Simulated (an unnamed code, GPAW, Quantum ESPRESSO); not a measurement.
# PdCoO2: valence-band photoemission, part 2 of 8

Aim: the valence spectrum of PdCoO2 from He I to hard X-rays, and which orbitals make each feature. Spin–orbit coupling is left out of the bands throughout.

unnamed code, Quantum ESPRESSO 7.5 and GPAW 26.7.0; DFT, LDA, plane-wave PAW, default files, scalar-relativistic (the session's first sound run).

So far: The starting structure; Self-consistent run, DOS and bands.

### 2. Self-consistent run, DOS and bands (continued)

Share of each shell in the spectrum's area (%), by photon energy:

```tsv
shell	21.2 eV	60 eV	250 eV	1486.7 eV	9251.7 eV
Pd 4d	43.5	32.9	24.1	65.0	58.7
Co 4s	0.0	0.1	0.2	0.7	5.4
Co 3d	9.2	32.0	53.3	17.0	4.4
O 2s	0.0	4.9	10.9	14.4	29.9
O 2p	47.2	30.1	11.5	2.7	0.9
```

The DOS is smeared over a finite mesh, so a small value at the Fermi level depends on both. The starting moments died away, so the state found is non-magnetic. At the Fermi level the DOS is 0.73 states/eV a cell, and on the broadened curves Pd 4d holds 50 % of the total there.

### 3. With a Hubbard U

This step: DFT, LDA+U, plane-wave PAW, default files, scalar-relativistic (unnamed code).

Semilocal functionals spread d and f electrons too much; a Hubbard U localises them.

input.yaml

```yaml
crystal:
  lattice:
    - [1.4224995077, 0.8212804737, 5.96]
    - [-1.4224995077, 0.8212804737, 5.96]
    - [0.0, -1.6425609474, 5.96]
  atoms:
    - { symbol: Pd, position: [0.0, 0.0, 0.0] }
    - { symbol: Co, position: [0.5, 0.5, 0.5], spin: 2.0 }
    - { symbol: O, position: [0.88785, 0.88785, 0.88785] }
    - { symbol: O, position: [0.11215, 0.11215, 0.11215] }
magnetization:
  spin_polarized: true
kpoints:
  mp_grid: { grid: [10, 10, 10] }
  band_path:
    path:
      - [[0.0, 0.0, 0.0], [0.5, 0.5, 0.5], [0.820674, 0.179326, 0.5]]
      - [[0.5, -0.179326, 0.179326], [0.5, 0.0, 0.0], [0.0, 0.0, 0.0], [0.339663, -0.339663, 0.0]]
      - [[0.660337, 0.0, 0.339663], [0.5, 0.0, 0.5], [0.0, 0.0, 0.0]]
    npoints: 12
scf:
  occupations: { method: fermi_dirac, width: 0.02 }
  n_extra_bands: 12
hamiltonian:
  xc: lda
  pseudopotentials: { kind: paw }
  hubbard: [{ species: Co, l: d, u_eff: 3.3 }]
output:
  forces: true
  stress: true
  dos:
    projected: true
    de: 0.05
    e_range: [-30, 12]
    nscf_kmesh: { grid: [18, 18, 18] }
  fatbands: true
```

The run is started by

```console
$ dft run input.yaml --threads 4 --pin off --max-ram 8192MiB --backend cpu --events-out ev --progress --plain --runs-dir out
```

Numbers of over 12 decimals in the logs are rounded to 6 here.

Output:

```text
[...]
Pd: projections on atomic orbitals take those of the free atom [Ar 3d10] 4s2 4p6 4d10, of charge +0.00 (hamiltonian.pseudopotentials.projection_atoms); the dataset's partial waves leave at most 1.0e-5 of an orbital's norm unspanned inside its sphere
Co: projections on atomic orbitals take those of the free atom [Ne] 3s2 3p6 3d7 4s2, of charge +0.00 (hamiltonian.pseudopotentials.projection_atoms); the dataset's partial waves leave at most 1.4e-6 of an orbital's norm unspanned inside its sphere
O: projections on atomic orbitals take those of the free atom [He] 2s2 2p4, of charge +0.00 (hamiltonian.pseudopotentials.projection_atoms); the dataset's partial waves leave at most 1.9e-8 of an orbital's norm unspanned inside its sphere
[...]
Crystal: 4 atoms, lattice volume = 41.777 Å³
Basis set: ecut = 420 eV, 829 PW (Γ), FFT grids on a1−a3, a2−a3, a3
Bands: 36, of which v1, the nominal top of the filled ones, is band 24 counted from 1 (23 counted from 0)
Symmetry: 12 space group operations
[...]
k-points: 116 of 1000
[...]
Starting moments: Σ|m| = 2 μB on 1 of 4 sites
[...]
SCF iter   1: F=—  HF=-13022.783640 eV  |F-HF|=—  |Δ(HF+E_count)|=         —  Δρ=3.76e-1 (↑1.91e-1 ↓3.76e-1)  dr2=1.96e2  dr2_m=4.96e0  M=0.376 μB ∫|m|=0.604 μB  β_m=0.30  ethr=3.10e-3  ⟨swp⟩=5.3  Hψ=33621  notcnv=0  defer=12
[...]
SCF iter   9: F=—  HF=-13014.509988 eV  |F-HF|=—  |Δ(HF+E_count)|=   4.13e-2  Δρ=2.27e-2 (↑2.11e-2 ↓2.27e-2)  dr2=7.96e-4  dr2_m=1.83e-1  M=0.091 μB ∫|m|=0.359 μB  β_m=0.30  ethr=1.61e-5  ⟨swp⟩=2.3  Hψ=13723  notcnv=0  defer=1621
[...]
spin-set hold released at iteration 9 (site moments contracting): the magnetisation degrees of freedom join the quasi-Newton model from the next iteration; the mixer history was flushed
SCF iter  10: F=—  HF=-13014.536502 eV  |F-HF|=—  |Δ(HF+E_count)|=   2.65e-2  Δρ=1.80e-2 (↑1.72e-2 ↓1.80e-2)  dr2=4.79e-4  dr2_m=1.18e-1  M=0.081 μB ∫|m|=0.313 μB  β_m=0.55  ethr=1.69e-6  ⟨swp⟩=1.5  Hψ=11802  notcnv=0  defer=1601
[...]
SCF iter  24: F=-13014.585083 eV  HF=-13014.585083 eV  |F-HF|=2.55e-11  |Δ(HF+E_count)|=  1.31e-10  Δρ=3.12e-7 (↑2.41e-7 ↓3.12e-7)  dr2=5.39e-11  dr2_m=1.40e-11  M=0.000 μB ∫|m|=0.000 μB  ethr=1.00e-12  ⟨swp⟩=1.0  Hψ=18540  notcnv=0
SCF 1 converged in 24 iterations: F = -13014.585083 eV  dr2 = 5.39e-11
[...]
Symmetry: 1 space group operations
k-points: 504 of 1000 (time reversal used)
Starting moments: Σ|m| = 3 μB on 1 of 4 sites
SCF iter   1: F=—  HF=-13021.068307 eV  |F-HF|=—  |Δ(HF+E_count)|=         —  Δρ=4.08e-1 (↑1.51e-1 ↓4.08e-1)  dr2=1.72e2  dr2_m=1.06e1  M=0.660 μB ∫|m|=0.971 μB  β_m=0.30  ethr=3.10e-3  ⟨swp⟩=5.1  Hψ=144980  notcnv=0  defer=43
[...]
SCF iter  13: F=—  HF=-13014.585706 eV  |F-HF|=—  |Δ(HF+E_count)|=   3.19e-4  Δρ=1.81e-3 (↑1.81e-3 ↓1.80e-3)  dr2=5.89e-3  dr2_m=1.18e-4  M=-0.061 μB ∫|m|=0.069 μB  β_m=0.76  ethr=4.23e-5  ⟨swp⟩=2.0  Hψ=34266  notcnv=0  defer=7311
an SCF from ferromagnetic starting moments (0.00, 3.00, 0.00, 0.00 Bohr magnetons, atom by atom) was given up at its iteration 13, no further under the state that the run had reached than its residuals left open, since its moments had collapsed: that state stands; the SCF set out from the atoms and, under a Hubbard term, can stand on another filling of the shells than the run's state, so that by this SCF it is not known whether that order lies lower
[...]
NSCF: frozen V_eff on 87 k-points
[...]
SCF converged after 24 iterations
Magnetization: 0.0000 μB (23.5000 up, 23.5000 down)
Absolute magnetization: 0.0000 μB (∫|ρ↑−ρ↓|, with the PAW one-centre terms)
[...]
Per-site moments (μB) at R_I (Å): [(3.71638198245319e-6, 0.827162), (-1.2432647571350858e-6, 0.787881), (1.200852607949084e-6, 0.787881), (1.2008526079054614e-6, 0.787881)]
Free energy (F): -13014.585083 eV
[...]
Internal energy: -13014.581364 eV  (E = F + TS)
E sigma→0 (E₀):  -13014.583223 eV
Entropy (-TS):   -0.003719 eV (-0.930 meV/atom)
Fermi energy:    13.957331 eV
[...]
--- Forces (eV/Å), atoms counted from 1 ---
  atom   1  Pd     0.00000000     0.00000000     0.00000000
  atom   2  Co    -0.00000000     0.00000000    -0.00000000
  atom   3  O      0.00000000    -0.00000000    -0.15021366
  atom   4  O      0.00000000     0.00000000     0.15021366
  max |Σ_I F_I| component: 1.81e-31 eV/Å
--- Stress (GPa, compression-positive) ---
      -12.917613       0.000000       0.000000
        0.000000     -12.917613      -0.000000
        0.000000      -0.000000     -19.071478
  P = ⅓ Tr σ = -14.9689 GPa (-149.689 kbar)
--- Band table (eV; the first three rows and the last of 232) ---
  k-point 0 ↑: bands = [... 20 lower, 11.5082, 11.9837, 12.5585, 12.5585, 16.3100, 16.3100, 16.9041, 20.3927, ... 8 higher]
  k-point 1 ↑: bands = [... 20 lower, 11.7659, 12.0640, 12.4286, 12.6683, 16.0661, 16.2394, 17.0706, 20.8888, ... 8 higher]
  k-point 2 ↑: bands = [... 20 lower, 12.0988, 12.1412, 12.3825, 12.8923, 15.6457, 16.0885, 17.3723, 22.0338, ... 8 higher]
  k-point 115 ↓: bands = [... 20 lower, 11.4654, 12.5248, 13.3400, 13.3400, 16.0316, 16.0316, 18.1153, 19.2761, ... 8 higher]
Occupation matrices written to <dir>
```

The job ended after 28 s (4 threads of AMD EPYC 9B45 (Zen 5), shared host; peak memory 1.5 GiB).

This step gave:

```yaml
free_energy: -13014.5851 eV
energy_at_zero_smearing: -13014.5832 eV
smearing_term_ts: 0.003719 eV
fermi_energy: 13.96 eV
pressure: -14.97 GPa
share_of_occupied_states_in_no_projected_shell: 0.0148 of the occupied states in the window
dos_at_the_fermi_level: 0.553 states/eV/cell
```

The electronic bands at the labelled points (eV, zero at the Fermi level; # counts the bands kept):

```tsv
point	up #12	up #13	up #14	up #15	down #12	down #13	down #14	down #15
Γ	-1.91	-1.33	-1.33	2.42	-1.91	-1.33	-1.33	2.42
halfway	-1.54	-0.90	-0.90	2.29	-1.54	-0.90	-0.90	2.29
T	-1.37	-0.55	-0.55	2.14	-1.37	-0.55	-0.55	2.14
halfway	-1.18	-0.88	-0.75	1.32	-1.18	-0.88	-0.75	1.32
H2	-1.51	-1.46	0.51	1.75	-1.51	-1.46	0.51	1.75
jump to H0	-1.51	-1.46	0.51	1.75	-1.51	-1.46	0.51	1.75
halfway	-1.30	-1.12	0.68	1.76	-1.30	-1.12	0.68	1.76
L	-1.14	-0.23	0.92	1.73	-1.14	-0.23	0.92	1.73
halfway	-1.48	-1.43	-0.93	1.62	-1.48	-1.43	-0.93	1.62
Γ	-1.91	-1.33	-1.33	2.42	-1.91	-1.33	-1.33	2.42
halfway	-1.38	-1.07	-0.56	1.69	-1.38	-1.07	-0.56	1.69
S0	-1.66	-1.37	0.50	1.76	-1.66	-1.37	0.50	1.76
jump to S2	-1.66	-1.37	0.50	1.76	-1.66	-1.37	0.50	1.76
halfway	-1.53	-1.06	0.47	2.05	-1.53	-1.06	0.47	2.05
F	-1.55	-0.23	0.39	2.33	-1.55	-0.23	0.39	2.33
halfway	-1.47	-1.41	-1.05	1.17	-1.47	-1.41	-1.05	1.17
Γ	-1.91	-1.33	-1.33	2.42	-1.91	-1.33	-1.33	2.42
```

Of the projections kept (Pd d, Co s, Co d, O s, O p, not projected), the largest for each band there; the rest of the weight can lie on other orbitals:

```tsv
point	up #12	up #13	up #14	up #15	down #12	down #13	down #14	down #15
Γ	Co d 0.75	Pd d 0.86	Pd d 0.86	Co d 0.50	Co d 0.75	Pd d 0.86	Pd d 0.86	Co d 0.50
T	Co d 0.71	Pd d 0.68	Pd d 0.68	Co d 0.56	Co d 0.71	Pd d 0.68	Pd d 0.68	Co d 0.56
H2	Pd d 0.46	Co d 0.65	Pd d 0.48	Co d 0.62	Pd d 0.46	Co d 0.65	Pd d 0.48	Co d 0.62
H0	Pd d 0.46	Co d 0.65	Pd d 0.48	Co d 0.62	Pd d 0.46	Co d 0.65	Pd d 0.48	Co d 0.62
L	Pd d 0.81	Pd d 1.00	Pd d 0.66	Co d 0.65	Pd d 0.81	Pd d 1.00	Pd d 0.66	Co d 0.65
Γ	Co d 0.75	Pd d 0.86	Pd d 0.86	Co d 0.50	Co d 0.75	Pd d 0.86	Pd d 0.86	Co d 0.50
```

This run's widths, added to any smearing of the DOS itself: Gaussian 0.15 eV, Lorentzian 0.05 eV. Table of intensity by binding energy, zero at the Fermi level; values in % of the maximum within 13 eV:

```tsv
binding energy (eV)	21.2 eV	40.8 eV	100 eV	1486.7 eV	5950 eV
-1	0.245	0.220	0.130	0.221	0.247
0	3.89	3.48	0.855	3.84	4.69
1	50.9	45.0	21.2	45.4	51.8
2	91.3	91.8	92.5	91.5	90.3
3	25.9	23.8	10.6	25.1	28.7
4	43.6	33.0	17.6	26.9	30.5
5	41.0	28.4	22.7	18.0	19.0
6	34.2	22.2	20.6	11.5	11.6
7	33.9	21.3	18.0	10.3	10.5
8	11.9	7.64	7.23	3.80	4.08
9	0.242	0.165	0.145	0.101	0.108
10	0.111	0.0797	0.0679	0.0557	0.0620
11	0.0694	0.0516	0.0437	0.0400	0.0467
12	-	0.0375	0.0324	0.0325	0.0403
13	-	0.0295	0.0266	0.0293	0.0392
14	-	0.0247	0.0243	0.0296	0.0435
15	-	0.0226	0.0256	0.0352	0.0569
16	-	0.0242	0.0341	0.0528	0.0931
17	-	0.0380	0.0712	0.121	0.226
18	-	0.288	0.708	1.23	2.35
19	-	3.05	6.69	13.3	26.8
20	-	1.02	2.31	5.11	12.1
21	-	0.0245	0.0453	0.0846	0.172
```

Maxima picked by a test of local sharpness, so broad peaks and shoulders can be missing; peaks within 0.45 eV of a curve's cut are left out. Valence peaks, by row, the first 40 of 54 rows:

```tsv
photon energy (eV)	binding energy (eV)	height (% of the maximum within 13 eV)	main shell	its share (%)
21.2	7.35	33.95	O 2p	80.33
21.2	6.95	34.55	O 2p	79.6
21.2	5.85	39.18	O 2p	75.15
21.2	5.25	57.31	O 2p	78.19
21.2	4.85	51	O 2p	62.43
21.2	4.35	47.46	O 2p	67.58
21.2	3.2	35.14	Pd 4d	66.34
21.2	2.1	100	Pd 4d	59.51
21.2	1.7	83.45	Pd 4d	64.98
21.2	1.25	61.75	Pd 4d	68.64
40.8	18.45	13.85	O 2s	71.35
40.8	7.35	21.54	O 2p	63.56
40.8	6.95	21.75	O 2p	63.48
40.8	5.85	25.95	O 2p	56.97
40.8	5.25	38.21	O 2p	58.89
40.8	4.85	35.93	O 2p	44.49
40.8	4.3	32.36	O 2p	48.75
40.8	4	33.14	Pd 4d	56.95
40.8	3.2	29.54	Pd 4d	75.33
40.8	2.05	100	Pd 4d	55.28
40.8	1.7	81.18	Pd 4d	63.76
100	18.45	34.71	O 2s	82.16
100	7.35	20.24	O 2p	52.1
100	6.75	19.78	O 2p	52.47
100	5.85	23.71	Co 3d	50.24
100	5.25	42.02	Co 3d	57.81
100	4.85	23.71	O 2p	51.93
100	4.35	22.28	O 2p	55.66
100	3.15	10.25	Co 3d	54.36
100	2.05	100	Co 3d	89.92
100	1.75	65.18	Co 3d	87.69
1487	18.45	60.49	O 2s	93.39
1487	7.35	10.26	Pd 4d	48.93
1487	6.95	10.5	Pd 4d	56.2
1487	5.85	14.08	Pd 4d	55.56
1487	5.25	18.96	Co 3d	45.14
1487	4.85	25.05	Pd 4d	75.8
1487	3.85	28.99	Pd 4d	88.03
1487	3.6	28.68	Pd 4d	89.84
1487	3.15	29.52	Pd 4d	91.28
```

Spectra as before, but with a recipe of its own (widths, and in some runs the light), which changes peak heights and what is resolved: Gaussian 0.15 eV, Lorentzian 0.05 eV plus 0 times the binding energy, unpolarised light, analyser at 45°, Fermi edge at 300 K; some photon energies differ too.

The two runs compared:

```tsv
quantity	this run	base run	difference
DOS at the Fermi level (states/eV/cell)	0.553	0.7345	-0.181
```

No moment survives the cycle: this start ends non-magnetic.

### 4. With PBEsol

This step: DFT, PBEsol, plane-wave PAW, default files, scalar-relativistic (unnamed code).

The run is repeated with PBEsol on the same cell, to see how much the levels hang on the functional.

input.yaml: that of step 3 with these lines changed.

```diff
@@ -24,5 +24,4 @@
 hamiltonian:
-  xc: lda
+  xc: pbesol
   pseudopotentials: { kind: paw }
-  hubbard: [{ species: Co, l: d, u_eff: 3.3 }]
 output:
```

Output:

```text
[...]
Crystal: 4 atoms, lattice volume = 41.777 Å³
Basis set: ecut = 420 eV, 829 PW (Γ), FFT grids on a1−a3, a2−a3, a3, exchange–correlation on 40×40×90 points (8 copies of the dense FFT grid, shifted against one another)
Bands: 36, of which v1, the nominal top of the filled ones, is band 24 counted from 1 (23 counted from 0)
Symmetry: 12 space group operations
[...]
k-points: 116 of 1000
[...]
Starting moments: Σ|m| = 2 μB on 1 of 4 sites
[...]
SCF iter   1: F=—  HF=-13118.530512 eV  |F-HF|=—  |Δ(HF+E_count)|=         —  Δρ=1.85e-1 (↑8.32e-2 ↓1.85e-1)  dr2=1.67e1  dr2_m=4.54e0  M=0.320 μB ∫|m|=0.502 μB  β_m=0.30  ethr=3.10e-3  ⟨swp⟩=5.2  Hψ=33547  notcnv=0  defer=10
[...]
SCF iter  17: F=-13119.786511 eV  HF=-13119.786511 eV  |F-HF|=1.09e-11  |Δ(HF+E_count)|=  1.46e-10  Δρ=2.27e-7 (↑2.22e-7 ↓2.27e-7)  dr2=6.59e-11  dr2_m=1.16e-12  M=0.000 μB ∫|m|=0.000 μB  ethr=9.46e-12  ⟨swp⟩=7.1  Hψ=35602  notcnv=0
SCF 1 converged in 17 iterations: F = -13119.786511 eV  dr2 = 6.59e-11
[...]
SCF converged after 17 iterations
Magnetization: 0.0000 μB (23.5000 up, 23.5000 down)
Absolute magnetization: 0.0000 μB (∫|ρ↑−ρ↓|, with the PAW one-centre terms)
[...]
Per-site moments (μB) at R_I (Å): [(3.717951544975673e-6, 0.827162), (3.712247858883491e-7, 0.787881), (3.9128829887713647e-7, 0.787881), (3.9128829890950033e-7, 0.787881)]
Free energy (F): -13119.786511 eV
[...]
Internal energy: -13119.782614 eV  (E = F + TS)
E sigma→0 (E₀):  -13119.784562 eV
Entropy (-TS):   -0.003897 eV (-0.974 meV/atom)
Fermi energy:    14.368341 eV
[...]
--- Forces (eV/Å), atoms counted from 1 ---
  atom   1  Pd    -0.00000000     0.00000000     0.00000000
  atom   2  Co     0.00000000     0.00000000     0.00000000
  atom   3  O      0.00000000    -0.00000000    -0.31607395
  atom   4  O      0.00000000     0.00000000     0.31607395
  max |Σ_I F_I| component: 8.22e-32 eV/Å
--- Stress (GPa, compression-positive) ---
       -7.223224       0.000000       0.000000
        0.000000      -7.223224      -0.000000
        0.000000      -0.000000      -9.558114
  P = ⅓ Tr σ = -8.0015 GPa (-80.015 kbar)
--- Band table (eV; the first three rows and the last of 232) ---
  k-point 0 ↑: bands = [... 20 lower, 12.7360, 12.9690, 12.9690, 13.4251, 16.4212, 16.4212, 17.2013, 20.6127, ... 8 higher]
  k-point 1 ↑: bands = [... 20 lower, 12.7360, 13.0814, 13.2354, 13.4693, 16.1759, 16.3348, 17.3724, 21.1137, ... 8 higher]
  k-point 2 ↑: bands = [... 20 lower, 12.7240, 13.1938, 13.6138, 13.6400, 15.7426, 16.1435, 17.6799, 22.2675, ... 8 higher]
  k-point 115 ↓: bands = [... 20 lower, 12.8720, 13.6246, 13.6246, 13.9116, 16.1200, 16.1200, 18.4172, 19.4553, ... 8 higher]
```

Run time: 11 s. Hardware: 4 threads; peak memory 0.96 GiB; 40 s of CPU time.

This step gave:

| Property | Result |
| --- | --- |
| free energy | -13119.7865 eV |
| energy at zero smearing | -13119.7846 eV |
| smearing term TS | 0.003897 eV |
| Fermi energy | 14.37 eV |
| pressure | -8.002 GPa |
| DOS at the Fermi level | 0.7094 states/eV/cell |

Electronic bands along the path, in eV, zero at the Fermi level; # counts the bands kept:

```tsv
point	up #12	up #13	up #14	up #15	down #12	down #13	down #14	down #15
Γ	-1.34	-1.34	-0.88	2.11	-1.34	-1.34	-0.88	2.11
halfway	-1.03	-1.03	-0.57	1.97	-1.03	-1.03	-0.57	1.97
T	-0.68	-0.68	-0.40	1.81	-0.68	-0.68	-0.40	1.81
halfway	-0.81	-0.60	-0.40	0.94	-0.81	-0.60	-0.40	0.94
H2	-0.99	-0.53	0.54	1.36	-0.99	-0.53	0.54	1.36
jump to H0	-0.99	-0.53	0.54	1.36	-0.99	-0.53	0.54	1.36
halfway	-0.90	-0.46	0.65	1.36	-0.90	-0.46	0.65	1.36
L	-0.57	-0.28	0.85	1.37	-0.57	-0.28	0.85	1.37
halfway	-1.07	-0.61	-0.55	1.29	-1.07	-0.61	-0.55	1.29
Γ	-1.34	-1.34	-0.88	2.11	-1.34	-1.34	-0.88	2.11
halfway	-0.69	-0.50	-0.37	1.31	-0.69	-0.50	-0.37	1.31
S0	-0.99	-0.51	0.52	1.37	-0.99	-0.51	0.52	1.37
jump to S2	-0.99	-0.51	0.52	1.37	-0.99	-0.51	0.52	1.37
halfway	-0.75	-0.73	0.37	1.70	-0.75	-0.73	0.37	1.70
F	-0.64	-0.28	0.21	2.00	-0.64	-0.28	0.21	2.00
halfway	-1.00	-0.72	-0.44	0.83	-1.00	-0.72	-0.44	0.83
Γ	-1.34	-1.34	-0.88	2.11	-1.34	-1.34	-0.88	2.11
```

Of the projections kept (Pd d, Co s, Co d, O s, O p, not projected), the largest for each band there; the rest of the weight can lie on other orbitals:

```tsv
point	up #12	up #13	up #14	up #15	down #12	down #13	down #14	down #15
Γ	Co d 0.66	Co d 0.66	Co d 0.79	Co d 0.48	Co d 0.66	Co d 0.66	Co d 0.79	Co d 0.48
T	Pd d 0.72	Pd d 0.72	Co d 0.79	Co d 0.54	Pd d 0.72	Pd d 0.72	Co d 0.79	Co d 0.54
H2	Co d 0.71	Co d 0.84	Co d 0.40	Co d 0.60	Co d 0.71	Co d 0.84	Co d 0.40	Co d 0.60
H0	Co d 0.71	Co d 0.84	Co d 0.40	Co d 0.60	Co d 0.71	Co d 0.84	Co d 0.40	Co d 0.60
L	Co d 0.89	Pd d 1.00	Pd d 0.67	Co d 0.64	Co d 0.89	Pd d 1.00	Pd d 0.67	Co d 0.64
Γ	Co d 0.66	Co d 0.66	Co d 0.79	Co d 0.48	Co d 0.66	Co d 0.66	Co d 0.79	Co d 0.48
```

This run's widths, added to any smearing of the DOS itself: Gaussian 0.35 eV, Lorentzian 0.1 eV plus 0.03 an eV of depth. Intensity against binding energy, zero at the Fermi level; values in % of the maximum within 13 eV:

```tsv
binding energy (eV)	21.2 eV	100 eV	150 eV	1486.7 eV	5950 eV
-1	1.36	0.851	0.813	0.976	0.895
0	13.2	9.76	9.49	9.93	8.69
1	69.3	73.8	74.1	63.9	51.4
2	90.2	18.7	16.8	84.1	86.2
3	38.7	6.52	5.14	30.0	31.2
4	73.8	17.3	12.6	32.1	32.8
5	84.0	26.3	19.7	20.0	20.1
6	80.3	30.9	24.4	15.0	13.7
7	70.4	23.0	17.0	11.0	11.3
8	31.6	10.2	7.50	5.38	6.28
9	3.29	1.12	0.850	0.715	0.829
10	1.34	0.493	0.388	0.389	0.494
11	0.781	0.321	0.261	0.301	0.426
12	-	0.252	0.213	0.278	0.436
13	-	0.230	0.203	0.293	0.505
14	-	0.242	0.223	0.349	0.651
15	-	0.299	0.285	0.475	0.936
16	-	0.446	0.438	0.760	1.55
17	-	0.877	0.877	1.56	3.24
18	-	3.03	3.06	5.45	11.4
19	-	21.9	22.2	39.6	82.7
20	-	8.01	8.09	15.5	34.9
21	-	2.04	2.06	4.01	9.33
22	-	0.625	0.626	1.17	2.59
```

Spectra as before, but with a recipe of its own (widths, and in some runs the light), which changes peak heights and what is resolved: Gaussian 0.35 eV, Lorentzian 0.1 eV plus 0.03 times the binding energy, linear light, analyser at 30°, Fermi edge at 77 K; some photon energies differ too.

The two runs compared:

```tsv
quantity	this run	base run	difference
DOS at the Fermi level (states/eV/cell)	0.7094	0.7345	-0.0251
```

No moment survives the cycle: this start ends non-magnetic.

(Continued in part 3 of 8.)

[Logs are printed without paths, hosts, clocks, repeated set-up lines and the standing remarks that a program may print on its own settings, such as how far it seeks lower states.]

[Hosts, paths, dates, database ids (printed as entryN), source tags and the programs' standing remarks are cut or masked in the printed files.]

[Maps of the electrostatic potential energy from the unnamed code leave out the sawtooth potential of an applied field or a dipole correction, so their vacuum need not be flat; work functions include it.]

[Peak lists hold at most the 14 tallest peaks of each spectrum; further lines can be left out.]
